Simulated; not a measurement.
# Pd(100) / 5.0 Å vacuum / Rh(100) under bias

Wanted: I(V), the biased transmission and the potential profile of Pd(100) / 5.0 Å vacuum / Rh(100).

Program: an electronic-structure code. Level of theory: plane-wave DFT, PBE, PAW files; density and current solved under bias between two reservoirs (Landauer), atoms on ideal sites; PAW set soft_1. Results are calculated unless marked as measured.

## (1) The starting structure

The cell holds 27 atoms: 13 Pd and 14 Rh. Its edges and angles: a = 2.751 Å, b = 2.751 Å, c = 65.969 Å, α = 90.0°, β = 90.0°, γ = 90.0°. It derives from Pd and Rh. Regions: left lead, 13 atoms (13 Pd); right lead, 14 atoms (14 Rh). Vacuum lies along c.

## (2) Under bias

The density is solved on a 7×7 mesh with one point along the slab's normal, since vacuum closes the cell; the transmission takes a finer 16×16 mesh, because tunnelling weighs small parts of the zone. The current is taken at 300 K, and the energy step of 0.036 eV resolves that Fermi function; the density is filled with the wider smearing of 0.1 eV, which the coarser mesh needs. The outer part of each lead acts as a reservoir. Both signs of the bias are run because the two electrodes differ.

The input, input.yaml:

```yaml
crystal:
  lattice:
    - [2.7505039575, 0.0, 0.0]
    - [0.0, 2.7505039575, 0.0]
    - [0.0, 0.0, 65.9692530326]
  atoms:
    - { symbol: Pd, position: [0.0, 0.0, 0.1061100388] }
    - { symbol: Pd, position: [0.5, 0.5, 0.1355919552] }
    - { symbol: Pd, position: [0.0, 0.0, 0.1650738715] }
    - { symbol: Pd, position: [0.5, 0.5, 0.1945557879] }
    - { symbol: Pd, position: [0.0, 0.0, 0.2240377042] }
    - { symbol: Pd, position: [0.5, 0.5, 0.2535196206] }
    - { symbol: Pd, position: [0.0, 0.0, 0.283001537] }
    - { symbol: Pd, position: [0.5, 0.5, 0.3124834533] }
    - { symbol: Pd, position: [0.0, 0.0, 0.3419653697] }
    - { symbol: Pd, position: [0.5, 0.5, 0.371447286] }
    - { symbol: Pd, position: [0.0, 0.0, 0.4009292024] }
    - { symbol: Pd, position: [0.5, 0.5, 0.4304111187] }
    - { symbol: Pd, position: [0.0, 0.0, 0.4598930351] }
    - { symbol: Rh, position: [0.0, 0.0, 0.53568592] }
    - { symbol: Rh, position: [0.5, 0.5, 0.563240077] }
    - { symbol: Rh, position: [0.0, 0.0, 0.590794234] }
    - { symbol: Rh, position: [0.5, 0.5, 0.618348391] }
    - { symbol: Rh, position: [0.0, 0.0, 0.645902548] }
    - { symbol: Rh, position: [0.5, 0.5, 0.673456705] }
    - { symbol: Rh, position: [0.0, 0.0, 0.7010108621] }
    - { symbol: Rh, position: [0.5, 0.5, 0.7285650191] }
    - { symbol: Rh, position: [0.0, 0.0, 0.7561191761] }
    - { symbol: Rh, position: [0.5, 0.5, 0.7836733331] }
    - { symbol: Rh, position: [0.0, 0.0, 0.8112274901] }
    - { symbol: Rh, position: [0.5, 0.5, 0.8387816471] }
    - { symbol: Rh, position: [0.0, 0.0, 0.8663358042] }
    - { symbol: Rh, position: [0.5, 0.5, 0.8938899612] }
kpoints:
  mp_grid: { grid: [7, 7, 1] }
hamiltonian:
  xc: pbe
  pseudopotentials: { kind: paw, paw: { folder: soft_1 } }
scf:
  occupations: { method: fermi_dirac, width: 0.1 }
  max_iter: 80
output:
  current_voltage:
    leads: [[5, 7], [19, 21]]
    bias: [0.3, -0.3, 0.6, -0.6]
    kmesh: [16, 16]
    de: 0.036
    electrode_ends: [12, 13]
  write_potential: true
  write_density: true
  volumetric_format: npy
  elf: true
```

Started as:

```console
$ dft run input.yaml --threads 4 --pin off --max-ram 15360MiB --backend cpu --events-out ev --progress --plain --runs-dir out
```

Numbers of over 12 decimals in the logs are rounded to 6 here.

Log:

```text
Engine: dft, aarch64-unknown-linux-gnu
Pseudopotentials: kind: paw
Pseudopotential: Pd, paw, valence charge 18, recommended cutoff 420 eV (normal), soft_1/Pd.paw
Pseudopotential: Rh, paw, valence charge 17, recommended cutoff 420 eV (normal), soft_1/Rh.paw
Functional definition: PBE
  parameter kappa = 0.804
  parameter beta = 0.066725
  exchange = pbe_x(kappa = kappa, mu = beta*pi^2/3)
  correlation = pbe_c(beta = beta)
Crystal: 27 atoms, lattice volume = 499.075 Å³
Basis set: ecut = 420 eV, 9945 PW (Γ)
Bands: 284, of which v1, the nominal top of the filled ones, is band 236 counted from 1 (235 counted from 0)
Symmetry: 8 space group operations
Space group: P4mm (ITA 99), of the structure as read, at distance tolerance 7.9e-5 Å
k-points: 10 of 49
Non-local potential: Pd, projectors of the file, l = 0: 2, l = 1: 2, l = 2: 2, l = 3: 1
Non-local potential: Rh, projectors of the file, l = 0: 3, l = 1: 2, l = 2: 2, l = 3: 1
PAW form: soft (Blöchl's): semilocal exchange-correlation on the pseudo side does not see the compensation charge
PAW one-centre angular grid: Pd, 590 points (default); XC on 64 Gauss nodes
PAW one-centre angular grid: Rh, 590 points (default); XC on 64 Gauss nodes
Initial wavefunctions: pseudopotential atomic-orbital guess
Functional: x = pbe(κ = 0.804, μ = 0.219515), c = pbe(β = 0.066725)
SCF iter   1: F=—  HF=-180358.177771 eV  |F-HF|=—  |Δ(HF+E_count)|=         —  Δρ=2.71e-1  dr2=6.49e4  ethr=3.10e-3  ⟨swp⟩=6.0  Hψ=11218  notcnv=0  defer=59
preconditioner: auto → LDOS  [metal: Δε(μ)=0.017 eV  Ē_g=7.285 eV  σ=0.100 eV  W_gap=0.04  n_scr=180 (ndim 8)  ℏωp=26.6 eV  f_vac=0.209  D(μ)=26.53/eV (n_scr^D=244)  β→1.0]
SCF iter   2: F=—  HF=-180391.499207 eV  |F-HF|=—  |Δ(HF+E_count)|=    3.33e1  Δρ=2.47e-1  dr2=4.59e4  ethr=3.10e-3  ⟨swp⟩=3.1  Hψ=7554  notcnv=0  defer=154
SCF iter   3: F=—  HF=-180309.877624 eV  |F-HF|=—  |Δ(HF+E_count)|=    8.16e1  Δρ=1.15e-1  dr2=1.27e4  ethr=3.10e-3  ⟨swp⟩=3.6  Hψ=7146  notcnv=0  defer=137
SCF iter   4: F=—  HF=-180291.151481 eV  |F-HF|=—  |Δ(HF+E_count)|=    1.87e1  Δρ=6.73e-2  dr2=4.42e3  ethr=3.10e-3  ⟨swp⟩=2.2  Hψ=4630  notcnv=0  defer=166
SCF iter   5: F=—  HF=-180286.104322 eV  |F-HF|=—  |Δ(HF+E_count)|=    5.05e0  Δρ=3.27e-2  dr2=7.73e2  ethr=3.10e-3  ⟨swp⟩=2.1  Hψ=3396  notcnv=0  defer=185
SCF iter   6: F=—  HF=-180285.722566 eV  |F-HF|=—  |Δ(HF+E_count)|=   3.82e-1  Δρ=7.42e-3  dr2=2.93e1  ethr=3.10e-3  ⟨swp⟩=1.3  Hψ=2790  notcnv=0  defer=183
SCF iter   7: F=—  HF=-180285.762422 eV  |F-HF|=—  |Δ(HF+E_count)|=   3.99e-2  Δρ=1.11e-2  dr2=1.26e2  ethr=3.10e-3  ⟨swp⟩=1.4  Hψ=3154  notcnv=0  defer=183  recentre
SCF iter   8: F=—  HF=-180285.708742 eV  |F-HF|=—  |Δ(HF+E_count)|=   5.37e-2  Δρ=1.25e-3  dr2=9.34e-1  ethr=3.10e-3  ⟨swp⟩=1.4  Hψ=2662  notcnv=0  defer=183
SCF iter   9: F=—  HF=-180285.684377 eV  |F-HF|=—  |Δ(HF+E_count)|=   2.44e-2  Δρ=1.30e-3  dr2=1.46e0  ethr=1.98e-4  ⟨swp⟩=2.2  Hψ=3930  notcnv=0  defer=184
SCF iter  10: F=—  HF=-180285.683580 eV  |F-HF|=—  |Δ(HF+E_count)|=   7.96e-4  Δρ=5.54e-4  dr2=1.98e-1  ethr=1.98e-4  ⟨swp⟩=1.6  Hψ=3042  notcnv=0  defer=184
SCF iter  11: F=—  HF=-180285.683013 eV  |F-HF|=—  |Δ(HF+E_count)|=   5.67e-4  Δρ=5.81e-4  dr2=3.38e-1  ethr=4.20e-5  ⟨swp⟩=1.7  Hψ=3058  notcnv=0  defer=184
SCF iter  12: F=—  HF=-180285.682835 eV  |F-HF|=—  |Δ(HF+E_count)|=   1.79e-4  Δρ=1.02e-4  dr2=3.75e-3  ethr=4.20e-5  ⟨swp⟩=1.3  Hψ=2684  notcnv=0  defer=184
SCF iter  13: F=—  HF=-180285.682755 eV  |F-HF|=—  |Δ(HF+E_count)|=   7.97e-5  Δρ=5.69e-5  dr2=3.87e-4  ethr=7.93e-7  ⟨swp⟩=1.5  Hψ=3358  notcnv=0  defer=184
SCF iter  14: F=—  HF=-180285.682771 eV  |F-HF|=—  |Δ(HF+E_count)|=   1.55e-5  Δρ=2.41e-5  dr2=6.10e-5  ethr=8.19e-8  ⟨swp⟩=1.1  Hψ=2648  notcnv=0  defer=184
SCF iter  15: F=—  HF=-180285.682109 eV  |F-HF|=—  |Δ(HF+E_count)|=   6.62e-4  Δρ=5.09e-6  dr2=7.67e-7  ethr=1.29e-8  ⟨swp⟩=1.1  Hψ=2799  notcnv=0  defer=184
SCF iter  16: F=—  HF=-180285.682109 eV  |F-HF|=—  |Δ(HF+E_count)|=   1.94e-7  Δρ=2.93e-6  dr2=1.55e-7  ethr=1.63e-10  ⟨swp⟩=2.0  Hψ=3991  notcnv=0  defer=184
SCF iter  17: F=-180285.682109 eV  HF=-180285.682109 eV  |F-HF|=4.65e-8  |Δ(HF+E_count)|=   7.19e-9  Δρ=2.02e-6  dr2=4.92e-8  ethr=2.12e-11  ⟨swp⟩=12.1  Hψ=9170  notcnv=0
SCF 1 converged in 17 iterations: F = -180285.682109 eV  dr2 = 4.92e-8
  greatest PAW one-centre occupation: 1.000 electrons in one spin orbital (limit 2), on the Rh atom at site 14 (counted from 0), in its partial waves of l = 0
bias +0 V, iteration  1: dr2 2.84e-1 eV, mean Fermi level 15.0426 eV
bias +0 V, iteration  2: dr2 8.07e-3 eV, mean Fermi level 15.0443 eV
bias +0 V, iteration  3: dr2 4.73e-3 eV, mean Fermi level 15.0434 eV
bias +0 V, iteration  4: dr2 8.42e-4 eV, mean Fermi level 15.0440 eV
bias +0 V, iteration  5: dr2 2.01e-4 eV, mean Fermi level 15.0444 eV
bias +0 V, iteration  6: dr2 3.05e-5 eV, mean Fermi level 15.0443 eV
bias +0 V, iteration  7: dr2 1.04e-5 eV, mean Fermi level 15.0442 eV
bias +0 V, iteration  8: dr2 1.39e-6 eV, mean Fermi level 15.0442 eV
bias +0 V, iteration  9: dr2 3.17e-7 eV, mean Fermi level 15.0442 eV
bias +0 V, iteration 10: dr2 1.57e-7 eV, mean Fermi level 15.0442 eV
bias +0 V, iteration 11: dr2 2.04e-8 eV, mean Fermi level 15.0442 eV
bias +0.3 V, iteration  1: dr2 7.84e2 eV, mean Fermi level 15.0336 eV
bias +0.3 V, iteration  2: dr2 5.14e1 eV, mean Fermi level 15.0405 eV
bias +0.3 V, iteration  3: dr2 5.31e-1 eV, mean Fermi level 15.0449 eV
bias +0.3 V, iteration  4: dr2 2.40e-2 eV, mean Fermi level 15.0455 eV
bias +0.3 V, iteration  5: dr2 1.09e-3 eV, mean Fermi level 15.0453 eV
bias +0.3 V, iteration  6: dr2 1.79e-4 eV, mean Fermi level 15.0453 eV
bias +0.3 V, iteration  7: dr2 9.64e-6 eV, mean Fermi level 15.0452 eV
bias +0.3 V, iteration  8: dr2 1.01e-5 eV, mean Fermi level 15.0452 eV
bias +0.3 V, iteration  9: dr2 9.22e-7 eV, mean Fermi level 15.0452 eV
bias +0.3 V, iteration 10: dr2 3.01e-7 eV, mean Fermi level 15.0452 eV
bias +0.3 V, iteration 11: dr2 7.00e-8 eV, mean Fermi level 15.0452 eV
bias -0.3 V, iteration  1: dr2 1.02e-2 eV, mean Fermi level 15.0437 eV
bias -0.3 V, iteration  2: dr2 5.57e-4 eV, mean Fermi level 15.0431 eV
bias -0.3 V, iteration  3: dr2 3.59e-5 eV, mean Fermi level 15.0431 eV
bias -0.3 V, iteration  4: dr2 5.27e-6 eV, mean Fermi level 15.0430 eV
bias -0.3 V, iteration  5: dr2 9.52e-7 eV, mean Fermi level 15.0430 eV
bias -0.3 V, iteration  6: dr2 1.34e-7 eV, mean Fermi level 15.0430 eV
bias -0.3 V, iteration  7: dr2 8.99e-9 eV, mean Fermi level 15.0430 eV
bias +0.6 V, iteration  1: dr2 3.68e-2 eV, mean Fermi level 15.0474 eV
bias +0.6 V, iteration  2: dr2 6.53e-3 eV, mean Fermi level 15.0468 eV
bias +0.6 V, iteration  3: dr2 3.98e-4 eV, mean Fermi level 15.0464 eV
bias +0.6 V, iteration  4: dr2 2.15e-5 eV, mean Fermi level 15.0463 eV
bias +0.6 V, iteration  5: dr2 6.61e-6 eV, mean Fermi level 15.0463 eV
bias +0.6 V, iteration  6: dr2 1.62e-6 eV, mean Fermi level 15.0463 eV
bias +0.6 V, iteration  7: dr2 3.59e-7 eV, mean Fermi level 15.0463 eV
bias +0.6 V, iteration  8: dr2 6.30e-8 eV, mean Fermi level 15.0463 eV
bias -0.6 V, iteration  1: dr2 9.42e-2 eV, mean Fermi level 15.0439 eV
bias -0.6 V, iteration  2: dr2 5.78e-2 eV, mean Fermi level 15.0427 eV
bias -0.6 V, iteration  3: dr2 2.42e-2 eV, mean Fermi level 15.0430 eV
bias -0.6 V, iteration  4: dr2 4.13e-3 eV, mean Fermi level 15.0430 eV
bias -0.6 V, iteration  5: dr2 3.54e-4 eV, mean Fermi level 15.0428 eV
bias -0.6 V, iteration  6: dr2 2.52e-5 eV, mean Fermi level 15.0427 eV
bias -0.6 V, iteration  7: dr2 3.00e-5 eV, mean Fermi level 15.0427 eV
bias -0.6 V, iteration  8: dr2 4.25e-7 eV, mean Fermi level 15.0427 eV
bias -0.6 V, iteration  9: dr2 4.28e-7 eV, mean Fermi level 15.0427 eV
bias -0.6 V, iteration 10: dr2 4.10e-8 eV, mean Fermi level 15.0427 eV
transmission: 189 of 1890 steps passed
transmission: 378 of 1890 steps passed
[...]
transmission: 1890 of 1890 steps passed
WARN: The output density's exchange-correlation potential varies sharply where the density is thin. Do not read a vacuum level from v_tot or v_xc, or from such a field of the output density. On a cell that repeats whose density bears no net charge and no dipole along the vacuum's axis use v_es (v_loc + v_h of the components); under efield.dipole_correction with no amplitude use v_es + v_field, which holds any externa [...]
SCF converged after 17 iterations
Free energy (F): -180285.682109 eV
Harris-Foulkes:  -180285.682109 eV  (|F-HF|=4.65e-8)
Internal energy: -180284.199149 eV  (E = F + TS)
E sigma→0 (E₀):  -180284.940629 eV
Entropy (-TS):   -1.482960 eV (-54.924 meV/atom)
Fermi energy:    15.039772 eV
--- Per-component energies (eV) ---
  E_band       = -5792.739835
  E_kinetic    = 13355.668328
  E_local      = -849085.665866  (includes V_loc(G=0)·N_el)
  E_nonlocal   = 8999.384282
  E_hartree    = 418175.931141
  E_xc         = -4622.991357
  E_vxc        = -5818.461403  (∫ρ·V_xc dr)
  E_paw        = -99990.387388  (= ΣΔE_a)
  E_vpaw       = -9595.504108  (= ΣTr[D̂ρ^β])
  E_aug_tail   = 0.004030  (compensation charges beyond the density's cutoff)
  E_ewald      = 332883.857682
  E_smearing   = -1.482960  (= −TS)
  E_closure    = 0.000000  (closes the sum)
  Σ components = -180285.682109   (vs F -180285.682109, Δ=0.00e0)
--- Band table (eV; the first three rows and the last of 10) ---
  k-point 0: bands = [... 232 lower, 14.6736, 14.6972, 14.7685, 14.7751, 14.7751, 14.8146, 14.9034, 14.9538, ... 44 higher]
  k-point 1: bands = [... 232 lower, 14.4730, 14.4786, 14.4848, 14.5460, 14.6141, 14.6371, 14.6723, 14.6877, ... 44 higher]
  k-point 2: bands = [... 232 lower, 14.5830, 14.6290, 14.6854, 14.6937, 14.7671, 14.7738, 14.8011, 14.8255, ... 44 higher]
  k-point 9: bands = [... 232 lower, 15.4639, 15.4710, 15.4716, 15.4868, 15.5219, 15.5949, 15.6951, 15.7449, ... 44 higher]
--- Current–voltage curve ---
  leads      : [5, 7] from 7.00 to 30.34 and [19, 21] from 35.34 to 58.97 Å, reservoirs outside 21.85 and 43.93
  electrodes : end at 30.34 and 35.34 Å
  density    : 320 bands, filled at a thermal energy of 1.000e-1 eV; current at 300 K
  bias (V)   current (A)   every other point   every other energy   edges, levels   drop (V)   electrons moved   misfit (meV)   iterations
        +0      0.0000e0            0.0000e0             0.0000e0        0.0000e0     +0.000            0.00e0           40.8   11
      +0.3     1.9181e-6           1.7865e-6            1.9160e-6       1.4640e-8     +0.293           5.08e-3           41.4   11
      -0.3    -1.8697e-6          -1.8853e-6           -1.8735e-6       2.8927e-8     -0.293          -4.92e-3           41.4   7
      +0.6     4.1326e-6           3.8458e-6            4.1280e-6       2.9666e-7     +0.584           1.01e-2           41.7   8
      -0.6    -3.7960e-6          -3.6903e-6           -3.8100e-6       2.2881e-8     -0.584          -9.72e-3           41.6   10
  At 0 V the conductance is 5.9925e-6 S, 7.9210e13 S/m².
```

Wall time 27 min (4 threads of Arm Neoverse V1, shared host); peak memory 4.1 GiB; 78 min of CPU time.

Numbers from this step:

- free energy: -180285.6821 eV
- energy at zero smearing: -180284.9406 eV
- Fermi energy: 15.04 eV
- conductance at 0 V: 7.92e13 S/m²
- conductance at 0 V per cell: 0.07734 G₀
- current at 0.3 V: 1.92e-6 A
- voltage drop at 0.3 V: 0.2929 V
- current at -0.3 V: -1.87e-6 A
- voltage drop at -0.3 V: -0.2927 V
- current at 0.6 V: 4.13e-6 A
- voltage drop at 0.6 V: 0.5842 V
- current at -0.6 V: -3.80e-6 A
- voltage drop at -0.6 V: -0.5836 V
- cell area: 7.565 Å²
- I/V at the lowest positive bias, per cell: 0.08252 G₀

Cell area 7.565 Å². Table of current through one cell, I by bias:

| bias (V) | current through one cell, I (μA) |
| --- | --- |
| -0.600 | -3.80 |
| -0.300 | -1.87 |
| 0.000 | 0 |
| 0.300 | 1.92 |
| 0.600 | 4.13 |

Curves for up to five of the biases; the window between the two Fermi levels is ±V/2. The transmission per spin, zone mean by energy, zero at the mean Fermi level; read off at these points:

| energy (eV) | 0 V | 0.3 V | -0.3 V | 0.6 V | -0.6 V |
| --- | --- | --- | --- | --- | --- |
| -0.576 | - | - | - | 0.0931 | 0.0908 |
| -0.504 | - | - | - | 0.106 | 0.0741 |
| -0.396 | - | 0.126 | 0.0965 | 0.117 | 0.101 |
| -0.324 | - | 0.105 | 0.0928 | 0.0982 | 0.0897 |
| -0.252 | 0.104 | 0.104 | 0.0956 | 0.104 | 0.0935 |
| -0.180 | 0.0968 | 0.0971 | 0.0847 | 0.0919 | 0.0808 |
| -0.072 | 0.0822 | 0.0834 | 0.0803 | 0.0964 | 0.0845 |
| 0.000 | 0.0748 | 0.0806 | 0.0785 | 0.0874 | 0.0760 |
| 0.072 | 0.0677 | 0.0743 | 0.0798 | 0.0825 | 0.0789 |
| 0.108 | 0.0732 | 0.0761 | 0.0754 | 0.0884 | 0.0845 |
| 0.180 | 0.0716 | 0.0703 | 0.0724 | 0.0763 | 0.0814 |
| 0.252 | 0.0688 | 0.0716 | 0.0737 | 0.0746 | 0.0766 |
| 0.324 | - | 0.0681 | 0.0722 | 0.0687 | 0.0751 |
| 0.396 | - | 0.0671 | 0.0719 | 0.0648 | 0.0768 |
| 0.504 | - | - | - | 0.0665 | 0.0747 |
| 0.576 | - | - | - | 0.0689 | 0.0741 |

Open channels of the leads at 0 V, zone mean against energy, zero at the Fermi level:

| energy (eV) | channels left | channels right |
| --- | --- | --- |
| -0.288 | 2.36 | 1.86 |
| -0.252 | 2.42 | 2 |
| -0.216 | 2.27 | 2.09 |
| -0.180 | 2.30 | 2.17 |
| -0.144 | 2.27 | 2.19 |
| -0.108 | 2.06 | 2.22 |
| -0.072 | 1.95 | 2.25 |
| -0.036 | 1.60 | 2.25 |
| 0.000 | 1.44 | 2.38 |
| 0.036 | 1.21 | 2.41 |
| 0.072 | 1.04 | 2.19 |
| 0.108 | 1.04 | 2.31 |
| 0.144 | 0.973 | 2.39 |
| 0.180 | 1.02 | 2.42 |
| 0.216 | 0.863 | 2.45 |
| 0.252 | 0.785 | 2.58 |
| 0.288 | 0.676 | 2.67 |

Table of Hartree potential energy less that at 0 V, planar mean by z:

| z (Å) | 0.3 V (eV) | -0.3 V (eV) | 0.6 V (eV) | -0.6 V (eV) |
| --- | --- | --- | --- | --- |
| 0.0 | 0.00142 | 0.0022 | 0.00199 | 0.00444 |
| 2.5 | 0.0705 | -0.0670 | 0.140 | -0.134 |
| 5.0 | 0.136 | -0.134 | 0.272 | -0.268 |
| 7.5 | 0.150 | -0.152 | 0.301 | -0.301 |
| 10.0 | 0.151 | -0.151 | 0.301 | -0.301 |
| 12.5 | 0.150 | -0.150 | 0.301 | -0.300 |
| 15.0 | 0.150 | -0.150 | 0.300 | -0.299 |
| 17.5 | 0.148 | -0.148 | 0.295 | -0.295 |
| 20.0 | 0.147 | -0.148 | 0.294 | -0.295 |
| 22.5 | 0.149 | -0.149 | 0.296 | -0.298 |
| 25.0 | 0.148 | -0.148 | 0.295 | -0.296 |
| 27.5 | 0.147 | -0.147 | 0.293 | -0.294 |
| 30.0 | 0.145 | -0.146 | 0.291 | -0.294 |
| 32.5 | 0.0334 | -0.0320 | 0.0658 | -0.0682 |
| 35.0 | -0.147 | 0.144 | -0.293 | 0.290 |
| 37.5 | -0.145 | 0.141 | -0.289 | 0.282 |
| 40.0 | -0.145 | 0.143 | -0.288 | 0.283 |
| 42.5 | -0.146 | 0.145 | -0.291 | 0.289 |
| 45.0 | -0.145 | 0.145 | -0.289 | 0.289 |
| 47.5 | -0.146 | 0.146 | -0.291 | 0.292 |
| 50.0 | -0.148 | 0.147 | -0.295 | 0.295 |
| 52.5 | -0.147 | 0.148 | -0.295 | 0.296 |
| 55.0 | -0.149 | 0.148 | -0.297 | 0.298 |
| 57.5 | -0.149 | 0.149 | -0.299 | 0.298 |
| 60.0 | -0.148 | 0.149 | -0.297 | 0.300 |
| 62.5 | -0.0944 | 0.0978 | -0.190 | 0.196 |
| 65.0 | -0.0254 | 0.0290 | -0.0516 | 0.0582 |

Valence density in the ca plane at fractional y = 0.000, with atoms of Pd and Rh within 0.2 Å of it. It is the smooth field of the valence electrons, not physical close to the nuclei.

Ten even steps from '0' (0 e/Å³) to '9' (16 e/Å³), each cell a mean:
```
00047720000001585100000000025641000002564100
00013200000000232000000000002210000000221000
00000000000000000000000000000000000000000000
00000000000000000000000000000000000000000000
00000000000000000000000000000000000000000000
00001100000000111000000000001100000000110000
00025510000001364100000000014530000001453000
00159830000001697200000000026851000002685100
```
Columns run along c (16.0 Å, from fractional 0.38 to 0.62 of the cell), rows up along a (2.8 Å). Atoms in or near the plane, at fractional coordinates: Pd at (0.40, 0.00), Pd at (0.46, 0.00), Rh at (0.54, 0.00), Rh at (0.59, 0.00).

ELF in the ca plane at fractional y = 0.000, with atoms of Pd and Rh within 0.2 Å of it. It is the smooth field of the valence electrons, not physical close to the nuclei.

Ten even steps from '0' (0.01) to '9' (0.75), each cell a mean:
```
22453353211235434531000012379985222236998522
22345542222224555421000011247753222324675322
22234322222222333221000011234432333332343233
22222222222222222211000012233323333333333333
22223222222222232211000011233323333333232333
22245532222223444321000011235643322333554333
22454453221224545531000011368874222235887422
22552354211235423531000012489986222237999622
```
Columns run along c (16.0 Å, from fractional 0.38 to 0.62 of the cell), rows up along a (2.8 Å). Atoms in or near the plane, at fractional coordinates: Pd at (0.40, 0.00), Pd at (0.46, 0.00), Rh at (0.54, 0.00), Rh at (0.59, 0.00).

Electrostatic potential energy in the ca plane at fractional y = 0.000, with atoms of Pd and Rh within 0.2 Å of it. With pseudopotentials it is smooth inside the atoms' cores, unlike the true potential.

Values in eV, 5 rows by 16 columns, each cell a mean:
```
 13 -35  -9  18  11 -38  -3  19  20   9 -46  -7  17 -11 -45  10
 16   3  11  17  16   2  13  20  20  17  -1  12  16  10  -1  15
 17  14  16  16  17  14  17  20  20  18  13  15  15  15  13  15
 16 -10   4  17  15 -12   8  20  20  14 -18   6  16   4 -18  14
 12 -44 -15  18   9 -47  -7  19  20   6 -53 -12  17 -17 -52   9
```
Columns run along c (16.0 Å, from fractional 0.38 to 0.62 of the cell; values clipped at the 3rd and 97th percentile), rows up along a (2.8 Å). Atoms in or near the plane, at fractional coordinates: Pd at (0.40, 0.00), Pd at (0.46, 0.00), Rh at (0.54, 0.00), Rh at (0.59, 0.00).

The biased cycles converged, and the potential of a lead differs from one period to the next by at most 42 meV, within some hundredths of an eV as wanted.

By hand: at 0.6 V the transmission averages 0.0885 per spin between −V/2 and V/2, so I ≈ G0 T V = 7.748×10⁻⁵ S × 0.0885 × 0.6 V = 4.1e-6 A, against 4.1e-6 A from the program's sum.

## (3) Differences of the sweep

This step: plane-wave DFT, PBE, PAW files; density and current solved under bias between two reservoirs (Landauer), differences of the sweep; PAW set soft_1.

The dI/dV by differences by bias:

| bias (V) | dI/dV by differences (G0 a cell) |
| --- | --- |
| -0.450 | 0.0829 |
| -0.150 | 0.0804 |
| 0.150 | 0.0825 |
| 0.450 | 0.0953 |

Rectification, by row:

| \|V\| (V) | I(+V) / \|I(-V)\| |
| --- | --- |
| 0.3 | 1.026 |
| 0.6 | 1.089 |

(Part 1 of 2 ends here.)

[Logs are printed without paths, hosts, clocks, repeated set-up lines and the standing remarks that a program may print on its own settings, such as how far it seeks lower states.]

[Hosts, paths, dates, database ids (printed as entryN), source tags and the programs' standing remarks are cut or masked in the printed files.]
